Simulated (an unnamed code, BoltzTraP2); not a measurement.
**Band extrema and thermoelectric coefficients of TlAgF2 (invented, alpha-NaFeO2 type)**

Aim: where do the bands of TlAgF2 (invented, alpha-NaFeO2 type) have their extrema, how heavy are electrons and holes, and what Seebeck coefficient follows?

Calculated with the unnamed code; DFT LDA, scalar-relativistic, plane waves, PAW.

## 1. The structure

Symmetry: R-3m, No. 166, trigonal system. The conventional cell has a = 3.755 Å, b = 3.755 Å, c = 18.394 Å, α = 90.00°, β = 90.00°, γ = 120.00°. Nearest to Ag lie 6 F at 2.65 to 2.66 Å. Nearest to Tl lie 6 F at 2.65 to 2.66 Å. Nearest to F lie 3 Tl at 2.65 to 2.66 Å and 3 Ag at 2.65 to 2.66 Å. Farther neighbours and most contacts between anions are not listed.

Coordinates:

```cif
data_structure
_symmetry_space_group_name_H-M 'R-3m:H'
_symmetry_Int_Tables_number 166
_cell_length_a 3.7547
_cell_length_b 3.7547
_cell_length_c 18.3944
_cell_angle_alpha 90.000
_cell_angle_beta 90.000
_cell_angle_gamma 120.000
_cell_volume 224.58
loop_
_atom_site_label
_atom_site_type_symbol
_atom_site_symmetry_multiplicity
_atom_site_Wyckoff_symbol
_atom_site_fract_x
_atom_site_fract_y
_atom_site_fract_z
_atom_site_occupancy
Ag1 Ag 3 a 0.00000 0.00000 0.00000 1
Tl1 Tl 3 b 0.33333 0.66667 0.16667 1
F1 F 6 c 0.00000 0.00000 0.25000 1
```

## 2. A first look on a coarse mesh

A cheap first run: it tells metal from semiconductor and sets the mesh and the occupations of what follows.

input.yaml reads:

```yaml
crystal:
  lattice:
    - [1.877369, 1.083899, 6.13146]
    - [-1.877369, 1.083899, 6.13146]
    - [0.0, -2.167798, 6.13146]
  atoms:
    - { symbol: Ag, position: [1.0, 0.0, 0.0] }
    - { symbol: Tl, position: [0.5, 0.5, 0.5] }
    - { symbol: F, position: [0.25, 0.25, 0.25] }
    - { symbol: F, position: [0.75, 0.75, 0.75] }
kpoints:
  mp_grid: { grid: [6, 6, 6] }
hamiltonian:
  xc: lda
scf:
  occupations: { method: gaussian, width: 0.1 }
output:
  forces: true
  stress: true
  eigenvalues: true
```

Command:

```
$ dft run input.yaml --threads 2 --pin off --max-ram 5120MiB --backend cpu --events-out ev --progress --plain --runs-dir out
```

Numbers of over 12 decimals in the logs are rounded to 6 here.

Output:

```text
basis.fft_grid_basis auto: the FFT boxes are laid along the combinations [[1, 0, -1], [0, 1, -1], [0, 0, 1]] of the cell's own vectors, 3.755, 3.755 and 6.503 Å long. The dense box has 27×27×45 points. Along the cell's own vectors, as sized, it would have 45×45×45, 2.78 times as many. Of the 12 symmetry operations that the crystal satisfies within crystal.symmetry.tolerance (time reversal apart; of a slab, those that [...]
Engine: dft, x86_64-unknown-linux-gnu
Pseudopotentials: kind: paw
Pseudopotential: Ag, paw, valence charge 19, recommended cutoff 420 eV (normal), Ag.paw
Pseudopotential: Tl, paw, valence charge 13, recommended cutoff 420 eV (normal), Tl.paw
Pseudopotential: F, paw, valence charge 7, recommended cutoff 420 eV (normal), F.paw
Functional definition: SPW92
  exchange = slater_x
  correlation = pw_c
Crystal: 4 atoms, lattice volume = 74.861 Å³
Basis set: ecut = 420 eV, 1443 PW (Γ), FFT grids on a1−a3, a2−a3, a3
Bands: 28, of which v1, the nominal top of the filled ones, is band 23 counted from 1 (22 counted from 0)
Symmetry: 12 space group operations
Space group: R-3m (ITA 166), of the structure as read, at distance tolerance 4.2e-5 Å
k-points: 32 of 216
Non-local potential: Ag, projectors of the file, l = 0: 3, l = 1: 2, l = 2: 2, l = 3: 1
Non-local potential: Tl, projectors of the file, l = 0: 2, l = 1: 2, l = 2: 2, l = 3: 1
Non-local potential: F, projectors of the file, l = 0: 2, l = 1: 2, l = 2: 1
PAW form: soft (Blöchl's): semilocal exchange-correlation on the pseudo side does not see the compensation charge
PAW frozen core: Ag, regenerated for the run's functional, and the local potential with it (the file was generated under x = pbe(κ = 0.804, μ = 0.219515), c = pbe(β = 0.066725))
PAW frozen core: Tl, regenerated for the run's functional, and the local potential with it (the file was generated under x = pbe(κ = 0.804, μ = 0.219515), c = pbe(β = 0.066725))
PAW frozen core: F, regenerated for the run's functional, and the local potential with it (the file was generated under x = pbe(κ = 0.804, μ = 0.219515), c = pbe(β = 0.066725))
PAW one-centre angular grid: Ag, 590 points (default); XC on 64 Gauss nodes
PAW one-centre angular grid: Tl, 590 points (default); XC on 64 Gauss nodes
PAW one-centre angular grid: F, 110 points (default); XC on 64 Gauss nodes
Initial density: superposition of atomic densities (neutral atoms: chi_scale 0, normalization atom), corrected by the library's trained network
Initial wavefunctions: pseudopotential atomic-orbital guess
Functional: x = slater, c = lda
SCF iter   1: F=—  HF=-20191.038494 eV  |F-HF|=—  |Δ(HF+E_count)|=         —  Δρ=1.81e-2  dr2=1.89e-1  ethr=1.77e-3  ⟨swp⟩=6.0  Hψ=3386  notcnv=0
preconditioner: auto → Resta (q_TF=auto, 2.516 Å⁻¹)  ε∞=5.9  [insulator: Δε(μ)=0.432 eV  Ē_g=12.000 eV  σ=0.100 eV  W_gap=1.00  n_scr=22 (ndim 8)  ℏωp=26.5 eV  f_vac=0.043  D(μ)=0.00/eV (n_scr^D=0)  ε∞_Penn≈5.9]
SCF iter   2: F=—  HF=-20190.993375 eV  |F-HF|=—  |Δ(HF+E_count)|=   4.51e-2  Δρ=6.04e-3  dr2=1.32e-2  ethr=4.11e-4  ⟨swp⟩=2.0  Hψ=1878  notcnv=0  defer=31
SCF iter   3: F=—  HF=-20190.989887 eV  |F-HF|=—  |Δ(HF+E_count)|=   3.49e-3  Δρ=1.99e-3  dr2=2.29e-3  ethr=2.87e-5  ⟨swp⟩=2.0  Hψ=1473  notcnv=0  defer=31
SCF iter   4: F=—  HF=-20190.989184 eV  |F-HF|=—  |Δ(HF+E_count)|=   7.04e-4  Δρ=6.97e-4  dr2=3.55e-4  ethr=4.97e-6  ⟨swp⟩=2.7  Hψ=1285  notcnv=0  defer=31
SCF iter   5: F=—  HF=-20190.989079 eV  |F-HF|=—  |Δ(HF+E_count)|=   1.05e-4  Δρ=1.56e-4  dr2=2.45e-5  ethr=7.71e-7  ⟨swp⟩=2.9  Hψ=1494  notcnv=0  defer=31
SCF iter   6: F=—  HF=-20190.989076 eV  |F-HF|=—  |Δ(HF+E_count)|=   3.07e-6  Δρ=4.39e-5  dr2=1.75e-6  ethr=5.33e-8  ⟨swp⟩=1.9  Hψ=1312  notcnv=0  defer=31
SCF iter   7: F=-20190.989076 eV  HF=-20190.989076 eV  |F-HF|=7.60e-9  |Δ(HF+E_count)|=   3.42e-7  Δρ=7.12e-6  dr2=3.98e-8  ethr=2.17e-10  ⟨swp⟩=7.1  Hψ=4060  notcnv=0
SCF 1 converged in 7 iterations: F = -20190.989076 eV  dr2 = 3.98e-8
  greatest PAW one-centre occupation: 1.002 electrons in one spin orbital (limit 2), on the Ag atom at site 0 (counted from 0), in its partial waves of l = 0
SCF converged after 7 iterations
Free energy (F): -20190.989076 eV
Harris-Foulkes:  -20190.989076 eV  (|F-HF|=7.60e-9)
Internal energy: -20190.989076 eV  (E = F + TS)
E sigma→0 (E₀):  -20190.989076 eV
Entropy (-TS):   -0.000001 eV (-0.000 meV/atom)
Fermi energy:    6.501525 eV
--- Per-component energies (eV) ---
  E_band       = -441.862915
  E_kinetic    = 1266.263150
  E_local      = -5019.577492  (includes V_loc(G=0)·N_el)
  E_nonlocal   = 565.013621
  E_hartree    = 2072.336371
  E_xc         = -564.318441
  E_vxc        = -573.792543  (∫ρ·V_xc dr)
  E_paw        = -14014.787329  (= ΣΔE_a)
  E_vpaw       = -824.452746  (= ΣTr[D̂ρ^β])
  E_aug_tail   = 0.004325  (compensation charges beyond the density's cutoff)
  E_ewald      = -4496.733031
  E_core_change = 0.809750  (= ΣΔE_core)
  E_smearing   = -0.000001  (= −TS)
  E_closure    = 0.000000  (closes the sum)
  Σ components = -20190.989076   (vs F -20190.989076, Δ=0.00e0)
--- Forces (eV/Å), atoms counted from 1 ---
  atom   1  Ag     0.00000000     0.00000000    -0.00000000
  atom   2  Tl     0.00000000    -0.00000000     0.00000000
  atom   3  F      0.00000000    -0.00000000     0.82473435
  atom   4  F      0.00000000     0.00000000    -0.82473435
  max |Σ_I F_I| component: 9.25e-18 eV/Å
--- Stress (GPa, compression-positive) ---
       -5.319195       0.000000       0.000000
        0.000000      -5.319195       0.000000
        0.000000       0.000000      -6.273543
  P = ⅓ Tr σ = -5.6373 GPa (-56.373 kbar)
--- Band table (eV; the first three rows and the last of 32) ---
  k-point 0: bands = [... 19 lower, 4.5062, 4.5615, 5.2734, 5.2734, 9.0961, 9.2093, 15.2911, 15.2911, ... 1 higher]
  k-point 1: bands = [... 19 lower, 4.5911, 4.6951, 5.2412, 5.2584, 8.9819, 10.0729, 13.5100, 15.0737, ... 1 higher]
  k-point 2: bands = [... 19 lower, 4.7180, 4.7675, 5.2431, 5.8878, 9.1937, 11.2268, 11.8926, 13.9794, ... 1 higher]
  k-point 31: bands = [... 19 lower, 4.5133, 4.8215, 5.1975, 5.1975, 6.7595, 13.6108, 14.1209, 15.7571, ... 1 higher]
```

Run time: 2.5 s. Hardware: 2 threads of AMD EPYC 7R43, shared host; peak memory 0.38 GiB; 4.6 s of CPU time.

This step gave:

| Item | Value |
| --- | --- |
| free energy | -20190.9891 eV |
| pressure | -5.637 GPa |
| energy per atom | -5047.7473 eV |
| volume per atom | 18.72 Å³ |
| VBM k | 0.1667, -0.5, -0.1667 |
| CBM k | -0.5, -0.5, -0.5 |
| gap on the ground-state mesh | 0.5612 eV |
| direct gap on the ground-state mesh | 1.562 eV |

Force by atom:

```csv
atom,x (eV/Å),y (eV/Å),z (eV/Å),size
Ag1,0.000,0.000,0.000,0.000
Tl2,0.000,0.000,0.000,0.000
F3,0.000,0.000,0.825,0.825
F4,0.000,0.000,-0.825,0.825
```

The cell starts stretched (-5.6 GPa), and the mesh shows a gap of 0.56 eV.

## 3. Rough relaxation

The start is far from rest, so a rough relaxation on the coarse mesh comes first.

Edit input.yaml of step 2 so:

```diff
@@ -20 +20,6 @@
   eigenvalues: true
+relax:
+  adjacent_minimum: "off"
+  f_tol: 0.05
+  max_steps: 80
+  cell: { stress_tol: 0.5 }
```

Output:

```text
[...]
Crystal: 4 atoms, lattice volume = 74.861 Å³
Basis set: ecut = 420 eV, 1443 PW (Γ), FFT grids on a1−a3, a2−a3, a3
Bands: 28, of which v1, the nominal top of the filled ones, is band 23 counted from 1 (22 counted from 0)
Symmetry: 12 space group operations
[...]
k-points: 32 of 216
[...]
SCF iter   1: F=—  HF=-20191.038494 eV  |F-HF|=—  |Δ(HF+E_count)|=         —  Δρ=1.81e-2  dr2=1.89e-1  ethr=1.77e-3  ⟨swp⟩=6.0  Hψ=3386  notcnv=0
[...]
SCF iter   7: F=-20190.989076 eV  HF=-20190.989076 eV  |F-HF|=7.59e-9  |Δ(HF+E_count)|=   3.42e-7  Δρ=7.12e-6  dr2=3.98e-8  ethr=2.17e-10  ⟨swp⟩=7.1  Hψ=4060  notcnv=0
SCF 1 converged in 7 iterations: F = -20190.989076 eV  dr2 = 3.98e-8
[...]
relax step   1: F+E_penalty+E_count = -20190.98907625 eV  Δ(F+E_penalty+E_count) = +0.000e0 eV  max|allowed force component| = 8.247e-1 eV/Å  Δτ_max = 0.0000 Å  P = -5.637 GPa  Ω = 74.861 Å³  (7 SCF iters, dr2 threshold 1.00e-7 eV, accepted)
Crystal: 4 atoms, lattice volume = 67.476 Å³
Basis set: ecut = 420 eV, 1291 PW (Γ), FFT grids on a1−a3, a2−a3, a3
[...]
iter 1 solved again at ethr=2.09e-3 eV; its pass at ethr=3.10e-3 eV (dr2=9.63e-1 eV) is discarded
[...]
SCF iter   8: F=-20191.420526 eV  HF=-20191.420526 eV  |F-HF|=1.60e-8  |Δ(HF+E_count)|=   9.28e-8  Δρ=9.80e-6  dr2=4.92e-8  ethr=8.70e-10  ⟨swp⟩=8.7  Hψ=3710  notcnv=0
SCF 2 converged in 8 iterations: F = -20191.420526 eV  dr2 = 4.92e-8
relax step   2: F+E_penalty+E_count = -20191.42052611 eV  Δ(F+E_penalty+E_count) = -4.314e-1 eV  max|allowed force component| = 2.558e-1 eV/Å  Δτ_max = 0.1950 Å  P = -1.863 GPa  Ω = 67.476 Å³  energy of the carried Pulay correction = +2.435e-2 eV  (8 SCF iters, dr2 threshold 4.00e-7 eV, accepted)
Crystal: 4 atoms, lattice volume = 64.234 Å³
Basis set: ecut = 420 eV, 1231 PW (Γ), FFT grids on a1−a3, a2−a3, a3
[...]
SCF iter   7: F=-20191.469304 eV  HF=-20191.469304 eV  |F-HF|=8.70e-9  |Δ(HF+E_count)|=   1.67e-7  Δρ=1.07e-5  dr2=5.66e-8  ethr=8.70e-10  ⟨swp⟩=5.5  Hψ=3570  notcnv=0
SCF 3 converged in 7 iterations: F = -20191.469304 eV  dr2 = 5.66e-8
relax step   3: F+E_penalty+E_count = -20191.46930396 eV  Δ(F+E_penalty+E_count) = -4.878e-2 eV  max|allowed force component| = 4.898e-2 eV/Å  Δτ_max = 0.0840 Å  P = +1.216 GPa  Ω = 64.234 Å³  energy of the carried Pulay correction = +3.586e-2 eV  (7 SCF iters, dr2 threshold 4.00e-7 eV, accepted)
[...]
relax step   4: F+E_penalty+E_count = -20191.47973542 eV  Δ(F+E_penalty+E_count) = -1.043e-2 eV  max|allowed force component| = 1.204e-2 eV/Å  Δτ_max = 0.0000 Å  P = +0.875 GPa  Ω = 64.390 Å³  energy of the carried Pulay correction = +3.529e-2 eV  (6 SCF iters, dr2 threshold 4.00e-7 eV, accepted)
[...]
relax step   5: F+E_penalty+E_count = -20191.50780746 eV  Δ(F+E_penalty+E_count) = -2.807e-2 eV  max|allowed force component| = 2.052e-2 eV/Å  Δτ_max = 0.0366 Å  P = -0.433 GPa  Ω = 64.646 Å³  energy of the carried Pulay correction = +3.436e-2 eV  (6 SCF iters, dr2 threshold 4.00e-7 eV, accepted)
[...]
relax step   6: F+E_penalty+E_count = -20191.52355392 eV  Δ(F+E_penalty+E_count) = -1.575e-2 eV  max|allowed force component| = 5.419e-2 eV/Å  Δτ_max = 0.0077 Å  P = +0.176 GPa  Ω = 63.077 Å³  energy of the carried Pulay correction = +4.009e-2 eV  (6 SCF iters, dr2 threshold 4.00e-7 eV, accepted)
[...]
relax step   7: F+E_penalty+E_count = -20191.52469132 eV  Δ(F+E_penalty+E_count) = -1.137e-3 eV  max|allowed force component| = 1.218e-2 eV/Å  Δτ_max = 0.0201 Å  P = -0.179 GPa  Ω = 63.043 Å³  energy of the carried Pulay correction = +4.022e-2 eV  (6 SCF iters, dr2 threshold 1.84e-7 eV, accepted)
[...]
relax step   8: F+E_penalty+E_count = -20191.51866734 eV  Δ(F+E_penalty+E_count) = +6.024e-3 eV  max|allowed force component| = 1.361e-2 eV/Å  Δτ_max = 0.0000 Å  P = -0.420 GPa  Ω = 63.043 Å³  stress off target by 6.24e-1 GPa  SCF on the basis re-selected at this cell (its energy is not comparable with the rows above)  (6 SCF iters)
[...]
relax step   9: F+E_penalty+E_count = -20191.52481324 eV  Δ(F+E_penalty+E_count) = -6.146e-3 eV  max|allowed force component| = 1.133e-2 eV/Å  Δτ_max = 0.0209 Å  P = +0.178 GPa  Ω = 61.821 Å³  energy of the carried Pulay correction = +4.580e-3 eV  (6 SCF iters, dr2 threshold 4.00e-7 eV, accepted)
[...]
SCF iter   6: F=-20191.522543 eV  HF=-20191.522543 eV  |F-HF|=1.09e-11  |Δ(HF+E_count)|=  6.91e-11  Δρ=1.47e-7  dr2=1.51e-11  ethr=1.00e-12  ⟨swp⟩=2.0  Hψ=3186  notcnv=0
SCF 10 converged in 6 iterations: F = -20191.522543 eV  dr2 = 1.51e-11
relax step  10: F+E_penalty+E_count = -20191.52254346 eV  Δ(F+E_penalty+E_count) = +2.270e-3 eV  max|allowed force component| = 1.137e-2 eV/Å  Δτ_max = 0.0000 Å  P = +0.124 GPa  Ω = 61.821 Å³  stress off target by 1.44e-1 GPa  SCF on the basis re-selected at this cell (its energy is not comparable with the rows above)  (6 SCF iters)
[...]
SCF converged after 6 iterations
Free energy (F): -20191.522543 eV
[...]
Internal energy: -20191.522543 eV  (E = F + TS)
E sigma→0 (E₀):  -20191.522543 eV
Fermi energy:    9.476557 eV
[...]
--- Forces (eV/Å), atoms counted from 1 ---
  atom   1  Ag     0.00000000    -0.00000000    -0.00000000
  atom   2  Tl     0.00000000     0.00000000     0.00000000
  atom   3  F     -0.00000000     0.00000000     0.01137227
  atom   4  F      0.00000000    -0.00000000    -0.01137227
  max |Σ_I F_I| component: 4.63e-18 eV/Å
--- Stress (GPa, compression-positive) ---
        0.143740       0.000000       0.000000
        0.000000       0.143740      -0.000000
        0.000000      -0.000000       0.083766
  P = ⅓ Tr σ = 0.1237 GPa (1.237 kbar)
--- Band table (eV; the first three rows and the last of 32) ---
  k-point 0: bands = [... 19 lower, 7.1198, 7.6986, 8.8722, 8.8722, 12.2772, 14.8124, 16.3695, 16.3695, ... 1 higher]
  k-point 1: bands = [... 19 lower, 7.2429, 7.6290, 8.5812, 8.7608, 12.7276, 13.7650, 16.4546, 16.6737, ... 1 higher]
  k-point 2: bands = [... 19 lower, 7.2601, 7.5806, 8.5976, 8.6322, 12.1701, 14.3850, 16.4433, 16.8155, ... 1 higher]
  k-point 31: bands = [... 19 lower, 7.2990, 7.9175, 8.8057, 8.8057, 9.9886, 17.7309, 17.7309, 20.2283, ... 1 higher]
--- Relaxed structure (8 steps of the walk, 8 accepted, 2 SCFs on fresh bases) ---
  F+E_penalty+E_count = -20191.52254346 eV   max|allowed force component| = 1.137e-2 eV/Å   (the final SCF, on the basis selected at the relaxed cell)
  cell:  # Å, volume = 61.8212 Å³
    - [1.939745, 1.119912, 4.743051]
    - [-1.939745, 1.119912, 4.743051]
    - [0, -2.239824, 4.743051]
  atoms:
    - { symbol: Ag, position: [1.0, 5.551115123125783e-17, 0.0] }
    - { symbol: Tl, position: [0.5, 0.5, 0.5] }
    - { symbol: F, position: [0.269804, 0.269804, 0.269804] }
    - { symbol: F, position: [0.730196, 0.730196, 0.730196] }
```

Run time: 21 s. Hardware: 2 threads; peak memory 0.41 GiB.

Step by step:

```csv
step,energy less that of the first step (eV),largest force component (eV/Å),pressure (GPa),volume (Å³)
1,0.0000,0.8247,-5.64,74.86
2,-0.4315,0.2558,-1.86,67.48
3,-0.4802,0.0490,1.22,64.23
4,-0.4907,0.0120,0.87,64.39
5,-0.5187,0.0205,-0.43,64.65
6,-0.5345,0.0542,0.18,63.08
7,-0.5356,0.0122,-0.18,63.04
8*,-0.5296,0.0136,-0.42,63.04
9,-0.5357,0.0113,0.18,61.82
10*,-0.5335,0.0114,0.12,61.82
```

Relaxation steps marked * repeat the geometry before them on a plane-wave basis chosen anew for their cell, so energy and pressure can jump there.

Forces are held to the 12 operations that the run works with; a distortion that breaks them can't arise in this run.

```csv
cell as run,before,after,change
a (Å),6.503,5.245,-19.3 %
b (Å),6.503,5.245,-19.3 %
c (Å),6.503,5.245,-19.3 %
α (°),33.56,43.41,+29.4 %
β (°),33.56,43.41,+29.4 %
γ (°),33.56,43.41,+29.4 %
volume (Å³/atom),18.72,15.46,-17.4 %
```

The atoms that moved most (Å, as changes of fractional coordinates times the final cell):

```csv
atom,dx,dy,dz,length
F4,0.000,0.000,-0.282,0.282
F3,0.000,0.000,0.282,0.282
```

Final coordinates:

```cif
data_structure
_symmetry_space_group_name_H-M 'P 1'
_symmetry_Int_Tables_number 1
_cell_length_a 5.2453
_cell_length_b 5.2453
_cell_length_c 5.2453
_cell_angle_alpha 43.407
_cell_angle_beta 43.407
_cell_angle_gamma 43.407
_cell_volume 61.82
loop_
_atom_site_label
_atom_site_type_symbol
_atom_site_fract_x
_atom_site_fract_y
_atom_site_fract_z
_atom_site_occupancy
Ag1 Ag 0.00000 0.00000 0.00000 1
Tl2 Tl 0.50000 0.50000 0.50000 1
F3 F 0.26980 0.26980 0.26980 1
F4 F 0.73020 0.73020 0.73020 1
```

This step gave:

```
free energy                         : -20191.5225 eV
pressure                            : 0.1237 GPa
energy per atom                     : -5047.8806 eV
volume per atom                     : 15.46 Å³
VBM k                               : 0.3333, 0.3333, -0.5
gap on the ground-state mesh        : 1.041 eV
direct gap on the ground-state mesh : 1.183 eV
```

The relaxation ends with a largest force component of 0.011 eV/Å and a pressure of 0.12 GPa.

(Continued in part 2 of 4.)

[Launcher and loader lines and one remark on files are left out of these logs.]

[Logs are printed without paths, hosts, clocks, repeated set-up lines and the standing remarks that a program may print on its own settings, such as how far it seeks lower states.]

[Hosts, paths, dates, database ids (printed as entryN), source tags and the programs' standing remarks are cut or masked in the printed files.]
